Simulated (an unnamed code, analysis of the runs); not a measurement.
# Scatterers in a linear C chain, part 3 of 3

Which defect blocks the current most, and in which spin?

unnamed code; DFT RPBE, plane waves, PAW; relaxation of a chain's period (the session's first sound run).

So far, transmission at the energy nearest the Fermi level, one spin: step 5 (the open system, defect one C replaced by Al) 0.468; step 8 (transmission between the leads, defect one C replaced by Cd) 0.160; step 10 (transmission, defect one atom moved sideways, not relaxed) 1.99.

## (11) Conductance and thermopower from T(E) (continued)

T(E) held rigid; rough near sharp steps of T(E). Table of thermopower at 300 K by shift of the leads' level:

shift of the leads' level (eV), thermopower at 300 K (μV/K) and a bar:
```
    -1.65      0.002 
    -1.55      0.003 
    -1.40      0.003 
    -1.30      0.003 
    -1.20      0.003 
    -1.10      0.002 
    -0.95      0.003 
    -0.85      0.003 
    -0.75      0.005 
    -0.65      0.006 #
    -0.50      0.010 ##
    -0.40      0.014 ##
    -0.30      0.017 ###
    -0.15      0.025 ####
    -0.05      0.030 #####
     0.05      0.037 ######
     0.15      0.044 ########
     0.30      0.056 ##########
     0.40      0.064 ############
     0.50      0.073 #############
     0.65      0.087 ################
     0.75      0.096 ##################
     0.85      0.104 ###################
     0.95      0.113 #####################
     1.10      0.125 #######################
     1.20      0.132 ########################
     1.30      0.138 ##########################
     1.40      0.145 ###########################
     1.55      0.155 #############################
     1.65      0.161 ##############################
```

The two levels move by half the bias each and T(E) is held rigid. Current from the zero-bias T(E) against bias:

| bias (V) | current from the zero-bias T(E) (μA) |
| --- | --- |
| 0.000 | 0 |
| 0.100 | 15.4 |
| 0.200 | 30.8 |
| 0.300 | 46.2 |
| 0.400 | 61.6 |
| 0.500 | 77.0 |
| 0.600 | 92.4 |
| 0.700 | 108 |
| 0.800 | 123 |
| 0.900 | 139 |
| 1.000 | 154 |
| 1.100 | 169 |
| 1.200 | 185 |
| 1.300 | 200 |
| 1.400 | 215 |
| 1.500 | 231 |
| 1.600 | 246 |
| 1.700 | 262 |
| 1.800 | 277 |
| 1.900 | 292 |
| 2.000 | 308 |

The thermopower is 0.0334 μV/K. The Lorenz ratio is 1.00, where the Wiedemann-Franz law gives 1. Moving the level by up to 0.1 eV either way gives 0.027 to 0.040 μV/K.

## (12) A repeat with changed settings

This step: DFT RPBE, plane waves, PAW; transmission of a junction in a chain; changed: output.transmission.e_range = [-0.5, 0.5], output.transmission.de = 0.1, output.transmission.temperature = 900.0 (unnamed code).

System of this step: linear C chain, one C replaced by Al. The cell holds 16 atoms: 15 C and 1 Al. Cell: a = 7.500 Å, b = 7.500 Å, c = 21.398 Å, α = 90.0°, β = 90.0°, γ = 90.0°. Regions: held atoms, 7 atoms (7 C); free atoms, 9 atoms (8 C and 1 Al). Vacuum lies along a and b. The structure's axis is c.

The atoms of the transmission run (one C replaced by Al) are kept and the input is varied, to see whether the result depends on it. The ELF is not written this time.

File input.yaml:

```yaml
crystal:
  lattice:
    - [7.5, 0.0, 0.0]
    - [0.0, 7.5, 0.0]
    - [0.0, 0.0, 21.3976434934]
  atoms:
    - { symbol: C, position: [0.5, 0.5, 0.0] }
    - { symbol: C, position: [0.5, 0.5, 0.060134085] }
    - { symbol: C, position: [0.5, 0.5, 0.120268171] }
    - { symbol: C, position: [0.5, 0.5, 0.180402256] }
    - { symbol: C, position: [0.5, 0.5, 0.2401784169] }
    - { symbol: C, position: [0.5, 0.5, 0.2988767178] }
    - { symbol: C, position: [0.5, 0.5, 0.3592820437] }
    - { symbol: C, position: [0.5, 0.5, 0.4177891303] }
    - { symbol: Al, position: [0.5, 0.5, 0.5] }
    - { symbol: C, position: [0.5, 0.5, 0.5822108697] }
    - { symbol: C, position: [0.5, 0.5, 0.6407179563] }
    - { symbol: C, position: [0.5, 0.5, 0.7011232822] }
    - { symbol: C, position: [0.5, 0.5, 0.7598215831] }
    - { symbol: C, position: [0.5, 0.5, 0.819597744] }
    - { symbol: C, position: [0.5, 0.5, 0.879731829] }
    - { symbol: C, position: [0.5, 0.5, 0.939865915] }
kpoints:
  mp_grid: { grid: [1, 1, 6] }
scf:
  occupations: { method: fermi_dirac, width: 0.05 }
hamiltonian:
  xc: rpbe
output:
  transmission:
    e_range: [-0.5, 0.5]
    de: 0.1
    kmesh: [1, 1]
    reduced_basis: true
    leads: [[15, 0]]
    temperature: 900.0
  dos: { projected: true, e_range: [-4, 3] }
  write_potential: true
  write_density: true
  volumetric_format: npy
```

Command:

```bash
$ dft run input.yaml --threads 4 --pin off --max-ram 8192MiB --backend cpu --events-out ev --progress --plain --runs-dir out
```

It took 12 s on 4 threads of Arm Neoverse V1, shared host; peak memory 1.6 GiB.

Numbers from this step:

```yaml
energy_at_zero_smearing: -4308.4107 eV
transmission_at_the_energy_nearest_the_fermi_level_one_spin: 0.4698
step_of_the_lead_s_hamiltonian: 12.1 meV
```

Transmission, one spin against energy, zero at the Fermi level:

| energy (eV) | transmission, one spin |
| --- | --- |
| -0.500 | 0.293 |
| -0.400 | 0.322 |
| -0.300 | 0.354 |
| -0.200 | 0.390 |
| -0.100 | 0.428 |
| 0.000 | 0.470 |
| 0.100 | 0.514 |
| 0.200 | 0.561 |
| 0.300 | 0.610 |
| 0.400 | 0.660 |
| 0.500 | 0.711 |

The open channels of the lead, one spin stays at 2 for energy from -0.5 to 0.5 eV.

It took 12 s against 18 s for the run it varies; the program gives no conductance for this window, step and temperature, so that result is lost.

The two runs compared:

| quantity | this run | the run it varies | difference |
| --- | --- | --- | --- |
| transmission at the energy nearest the Fermi level, one spin | 0.46984 | 0.46769 | 0.00215 |

## (13) Summary of results

- conductance of the perfect wire: 2.00 G₀
- conductance, one C replaced by Al: 0.470 G₀
- thermopower, one C replaced by Al: -6.70 μV/K
- conductance, one C replaced by Cd: 0.160 G₀
- thermopower, one C replaced by Cd: -2.62 μV/K
- conductance, one atom moved sideways, not relaxed: 1.99 G₀
- thermopower, one atom moved sideways, not relaxed: 0.0334 μV/K

**Reading.** The lowest conductance comes with one C replaced by Cd (0.160 G₀) and the highest with one atom moved sideways, not relaxed (1.99 G₀). With one C replaced by Al, 24 % of the conductance of that run's own lead (2.00 G₀) is left, so it blocks most of the current. With one C replaced by Cd, 8 % of the conductance of that run's own lead (2.00 G₀) is left, so it blocks most of the current. With one atom moved sideways, not relaxed, 99 % of the conductance of that run's own lead (2.00 G₀) is left, so it scatters little at the Fermi level. Transport is coherent and elastic here: the atoms are frozen, so scattering by vibrations plays no part. The free region is short: held atoms still bear up to 2.0 eV/Å after a relaxation. One term of the program's error estimate for a conductance, of a junction or of the perfect wire, reaches 12 % in this session. A cell with an odd number of electrons ran without spin; a level of the scatterer near the Fermi level could split if spin were allowed. The lead's cell of one atom keeps the chain straight and evenly spaced; a zigzag or dimerised form may lie lower.

[Logs are printed without paths, hosts, clocks, repeated set-up lines and the standing remarks that a program may print on its own settings, such as how far it seeks lower states.]

[Hosts, paths, dates, database ids (printed as entryN), source tags and the programs' standing remarks are cut or masked in the printed files.]
